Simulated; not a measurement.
**What do other settings change for random alloy of the zinc-blende GaP-GaAs line, x = 0.375 (64 atoms)?**

The cell holds 64 atoms: 32 Ga, 20 P and 12 As. Cell: a = 11.200 Å, b = 11.200 Å, c = 11.200 Å, α = 90.0°, β = 90.0°, γ = 90.0°. It derives from GaP (zinc-blende GaP-GaAs) and GaAs, repeated 2×2×2. Zinc-blende GaP-GaAs: 64 atoms, 12 of 32 P sites given to As at random, cell and internal coordinates interpolated linearly between the end members (Vegard's rule); not relaxed, displaced by a Gaussian of 0.02 Å. Lattice constants are starting values near those of PBE.

Geometry: as built.

Reference run: Kohn-Sham DFT, PBE, PAW (set soft_2), plane waves, cutoff 420 eV, Γ point, fixed occupations.

| Property | Result |
| --- | --- |
| r.m.s. force component | 0.3538 eV/Å |
| pressure | 0.2294 GPa |
| gap (highest filled to lowest empty level) | 0.9645 eV |
| SCF cycles | 8 |
| time | 15 s on 4 threads of INTEL XEON PLATINUM 8581C at 2.10GHz (Emerald Rapids), shared host |

**Question.** The same geometry is run again with each of these changes. How far do the results move, and how long does each run take?
- functional HSE06
- functional r2SCAN (500 eV)
- functional LDA
- functional PBE0
- functional PBEsol
- functional B3LYP

Each row is set against the plane-wave reference (Kohn-Sham DFT, PBE, PAW (set soft_2), plane waves; r.m.s. force component 0.354 eV/Å). Times are for 4 threads of INTEL XEON PLATINUM 8581C at 2.10GHz (Emerald Rapids), shared host. The reference's time includes grids, which some other runs skip.

```csv
run,"Δ force, r.m.s. (meV/Å)",share of r.m.s. force (%),Δ pressure (GPa),Δ gap (eV),cycles,time,host memory (GiB)
reference,-,-,-,-,8,15 s,2.0
functional HSE06,13.1,3.71,-1.97,0.969,23,4.5 min,4.5
functional r2SCAN (500 eV),13.8,3.89,-2.55,0.503,9,36 s,4.4
functional LDA,33.7,9.52,-4.91,-0.23,8,14 s,1.9
functional PBE0,14.1,3.98,-2.22,1.64,25,4.7 min,4.5
functional PBEsol,18.1,5.12,-2.88,-0.0796,8,14 s,2.0
functional B3LYP,15.4,4.36,0.880,1.16,25,4.4 min,4.5
```

Among the changes of functional, dispersion, potentials or spin set against this reference, functional LDA moves the forces most, by 34 meV/Å r.m.s. (9.5 %). The gap changes by +0.97 eV with HSE06. 

[Logs are printed without paths, hosts, clocks, repeated set-up lines and the standing remarks that a program may print on its own settings, such as how far it seeks lower states.]

[Hosts, paths, dates, database ids (printed as entryN), source tags and the programs' standing remarks are cut or masked in the printed files.]
